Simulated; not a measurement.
# Scatterers in a linear Al chain, part 5 of 5

Aim: how strongly do single defects scatter electrons in this chain?

DFT LDA, plane waves, PAW; relaxation of a chain's period (the session's first sound run).

So far, conductance of the junction (G₀): step 5 (transmission, 15 atoms, spin none, defect H placed at the side, bridge site) 1.53; step 8 (transmission, 14 atoms, spin collinear, defect one Al replaced by Zr) 0.628.

### Step 10. The same system on other settings: output.transmission.reduced_basis = false

This step: DFT LDA, plane waves, PAW; transmission of a junction in a chain; changed: output.transmission.reduced_basis = false.

System of this step: linear Al chain, H placed at the side, bridge site. The cell holds 15 atoms: 14 Al and 1 H. Its edges and angles: a = 7.500 Å, b = 7.500 Å, c = 33.454 Å, α = 90.0°, β = 90.0°, γ = 90.0°. Regions: held atoms, 7 atoms (7 Al); free atoms, 8 atoms (7 Al and 1 H). Vacuum lies along a and b. The structure's axis is c.

The atoms of the transmission run (H placed at the side, bridge site) are kept and the input is varied, to see whether the result depends on it.

File input.yaml:

```yaml
crystal:
  lattice:
    - [7.5, 0.0, 0.0]
    - [0.0, 7.5, 0.0]
    - [0.0, 0.0, 33.4536714006]
  atoms:
    - { symbol: Al, position: [0.5, 0.5, 0.0] }
    - { symbol: Al, position: [0.5, 0.5, 0.071428571] }
    - { symbol: Al, position: [0.5, 0.5, 0.142857143] }
    - { symbol: Al, position: [0.5, 0.5, 0.214285714] }
    - { symbol: Al, position: [0.5, 0.5700553746, 0.2876457047] }
    - { symbol: Al, position: [0.5, 0.4458632122, 0.3575691948] }
    - { symbol: Al, position: [0.5, 0.5592451303, 0.4289980939] }
    - { symbol: Al, position: [0.5, 0.4420680913, 0.5006517145] }
    - { symbol: Al, position: [0.5, 0.4325242935, 0.5729796138] }
    - { symbol: Al, position: [0.5, 0.5293746493, 0.646263552] }
    - { symbol: Al, position: [0.5, 0.3905275815, 0.7148351314] }
    - { symbol: Al, position: [0.5, 0.5, 0.785714286] }
    - { symbol: Al, position: [0.5, 0.5, 0.857142857] }
    - { symbol: Al, position: [0.5, 0.5, 0.928571429] }
    - { symbol: H, position: [0.5, 0.6178220086, 0.5377838022] }
kpoints:
  mp_grid: { grid: [1, 1, 4] }
scf:
  occupations: { method: fermi_dirac, width: 0.05 }
hamiltonian:
  xc: lda
output:
  transmission:
    e_range: [-2, 2]
    de: 0.035
    kmesh: [1, 1]
    reduced_basis: false
    leads: [[13, 0]]
  dos: { projected: true, e_range: [-4, 3] }
  write_potential: true
  write_density: true
  volumetric_format: npy
```

The run is started by

```bash
dft run input.yaml --threads 4 --pin off --max-ram 8192MiB --backend cpu --events-out ev --progress --plain --runs-dir out
```

Numbers of over 12 decimals in the logs are rounded to 6 here.

The log of the run:

```text
[...]
Crystal: 15 atoms, lattice volume = 1881.769 Å³
Basis set: ecut = 420 eV, 36823 PW (Γ)
Bands: 37, of which v1, the nominal top of the filled ones, is band 22 counted from 1 (21 counted from 0)
Symmetry: 2 space group operations
[...]
k-points: 3 of 4 (time reversal used)
[...]
SCF iter   1: F=—  HF=-7166.128383 eV  |F-HF|=—  |Δ(HF+E_count)|=         —  Δρ=2.28e-3  dr2=3.73e-1  ethr=1.77e-3  ⟨swp⟩=18.3  Hψ=746  notcnv=0
[...]
SCF iter   9: F=-7166.085845 eV  HF=-7166.085845 eV  |F-HF|=2.54e-8  |Δ(HF+E_count)|=   1.33e-8  Δρ=6.28e-7  dr2=3.45e-8  ethr=2.33e-10  ⟨swp⟩=14.3  Hψ=296  notcnv=0
SCF 1 converged in 9 iterations: F = -7166.085845 eV  dr2 = 3.45e-8
[...]
transmission: 11 of 42 steps passed
transmission: 19 of 42 steps passed
[...]
transmission: 42 of 42 steps passed
[...]
SCF converged after 9 iterations
Free energy (F): -7166.085845 eV
[...]
Internal energy: -7165.926503 eV  (E = F + TS)
E sigma→0 (E₀):  -7166.006174 eV
Entropy (-TS):   -0.159342 eV (-10.623 meV/atom)
Fermi energy:    -2.610205 eV
[...]
--- Band table (eV) ---
  k-point 0: bands = [... 18 lower, -2.7903, -2.7868, -2.7537, -2.6673, -2.4280, -2.4151, -2.1897, -2.0471, ... 11 higher]
  k-point 1: bands = [... 18 lower, -2.8362, -2.8197, -2.7224, -2.5908, -2.5358, -2.2914, -2.2857, -1.9855, ... 11 higher]
  k-point 2: bands = [... 18 lower, -2.8837, -2.8558, -2.6555, -2.6185, -2.5131, -2.3756, -2.1546, -2.1372, ... 11 higher]
--- Transmission ---
  basis      : 497 plane waves across, 42 finite elements along
  points     : 1, standing for a mesh of 1 x 1
[...]
filled         : 7.3 meV under the level at which it is neutral
    channels       : 2.000000e0 a spin
[...]
junction   : crystal 0 to crystal 0, 0.50 to 31.56 Å
    transmission   : 1.515944e0 a spin
    conductance    : 2.1009e14 S/m² at 300 K (2.1018e14 on every other energy)
[...]
resistance     : 1.1299e-3 Ω µm² beyond half of each lead's own
```

It took 3.4 min on 4 threads of Intel Xeon Platinum 8488C (Sapphire Rapids), shared host; peak memory 3.3 GiB; 13 min of CPU time.

This step gave:

```
energy at zero smearing        : -7166.0062 eV
step of the lead's Hamiltonian : 28.7 meV
conductance of the junction    : 1.525 G₀
```

The transmission, one spin by energy, zero at the Fermi level:

| energy (eV) | transmission, one spin |
| --- | --- |
| -2.00 | 0.289 |
| -1.90 | 0.169 |
| -1.79 | 0.00793 |
| -1.69 | 0.536 |
| -1.58 | 0.712 |
| -1.48 | 0.626 |
| -1.37 | 0.444 |
| -1.23 | 0.0889 |
| -1.12 | 0 |
| -1.02 | 0 |
| -0.92 | 0 |
| -0.81 | 0 |
| -0.70 | 0 |
| -0.60 | 0 |
| -0.49 | 0 |
| -0.39 | 0 |
| -0.28 | 0.994 |
| -0.18 | 1.70 |
| -0.07 | 1.53 |
| -0.01 | 1.52 |
| 0.07 | 1.54 |
| 0.17 | 1.58 |
| 0.28 | 1.59 |
| 0.38 | 1.60 |
| 0.48 | 1.62 |
| 0.59 | 1.62 |
| 0.69 | 1.59 |
| 0.80 | 1.54 |
| 0.91 | 1.53 |
| 1.01 | 1.60 |
| 1.11 | 1.71 |
| 1.22 | 1.88 |
| 1.36 | 2.11 |
| 1.47 | 2.21 |
| 1.57 | 2.26 |
| 1.68 | 2.28 |
| 1.75 | 2.29 |
| 1.78 | 2.29 |
| 1.89 | 2.26 |
| 1.99 | 2.18 |

The open channels of the lead, one spin by energy, zero at the Fermi level:

energy (eV), open channels of the lead, one spin and a bar:
```
   -2.000       1.00 ##########
   -1.895       1.00 ##########
   -1.790       1.00 ##########
   -1.685       1.00 ##########
   -1.615       1.00 ##########
   -1.510       1.00 ##########
   -1.405       1.00 ##########
   -1.300       1.00 ##########
   -1.195       0.00 
   -1.090       0.00 
   -0.985       0.00 
   -0.915       0.00 
   -0.810       0.00 
   -0.705       0.00 
   -0.600       0.00 
   -0.495       0.00 
   -0.390       0.00 
   -0.285       2.00 ####################
   -0.215       2.00 ####################
   -0.110       2.00 ####################
   -0.005       2.00 ####################
    0.100       2.00 ####################
    0.205       2.00 ####################
    0.310       2.00 ####################
    0.415       2.00 ####################
    0.485       2.00 ####################
    0.590       2.00 ####################
    0.695       2.00 ####################
    0.800       2.00 ####################
    0.905       3.00 ##############################
    1.010       3.00 ##############################
    1.115       3.00 ##############################
    1.185       3.00 ##############################
    1.290       3.00 ##############################
    1.395       3.00 ##############################
    1.500       3.00 ##############################
    1.605       3.00 ##############################
    1.710       3.00 ##############################
    1.815       3.00 ##############################
    1.885       3.00 ##############################
```

It took 3.4 min against 22 s for the run it varies, and the conductance is 1.53 G₀ against 1.53 G₀.

The transmission at the energy nearest the Fermi level, one spin, channels at the energy nearest the Fermi level, one spin, step of the lead's Hamiltonian and conductance of the junction stay within 0.2 % plus 0.001 of the run it varies.

### Step 11. Outcome

```json
{
  "conductance of the perfect wire": "2.00 G₀",
  "conductance, H placed at the side, bridge site": "1.53 G₀",
  "thermopower, H placed at the side, bridge site": "-0.429 μV/K",
  "conductance, one Al replaced by Zr": "0.628 G₀ (one error term of 122 %, so a rough value at best)",
  "thermopower, one Al replaced by Zr": "-70.6 μV/K (rough, as the conductance is)"
}
```

**Reading.** The lowest conductance comes with one Al replaced by Zr (0.628 G₀) and the highest with H placed at the side, bridge site (1.53 G₀). With H placed at the side, bridge site, 76 % of the conductance of that run's own lead (2.00 G₀) is left. With one Al replaced by Zr, 31 % of the conductance of that run's own lead (2.00 G₀) is left. Transport is coherent and elastic here: the atoms are frozen, so scattering by vibrations plays no part. With H placed at the side, bridge site several atoms of the wire itself moved far in the relaxation, so the changed stretch between the held leads may scatter as well as the defect. Adsorbates are named by the site where they were placed; the distances after each relaxation show where they ended. The free region is short: held atoms still bear up to 0.7 eV/Å after a relaxation, and in that cell it isn't centred on the defect. No search over magnetic orders was made; another may lie lower. In 3 runs the program finds the step of the lead's Hamiltonian too large, so longer leads may change the transmission. One term of the program's error estimate for a conductance, of a junction or of the perfect wire, reaches 122 % in this session. A cell with an odd number of electrons ran without spin; a level of the scatterer near the Fermi level could split if spin were allowed. The lead's cell of one atom keeps the chain straight and evenly spaced; a zigzag or dimerised form may lie lower.

[Logs are printed without paths, hosts, clocks, repeated set-up lines and the standing remarks that a program may print on its own settings, such as how far it seeks lower states.]

[Hosts, paths, dates, database ids (printed as entryN), source tags and the programs' standing remarks are cut or masked in the printed files.]
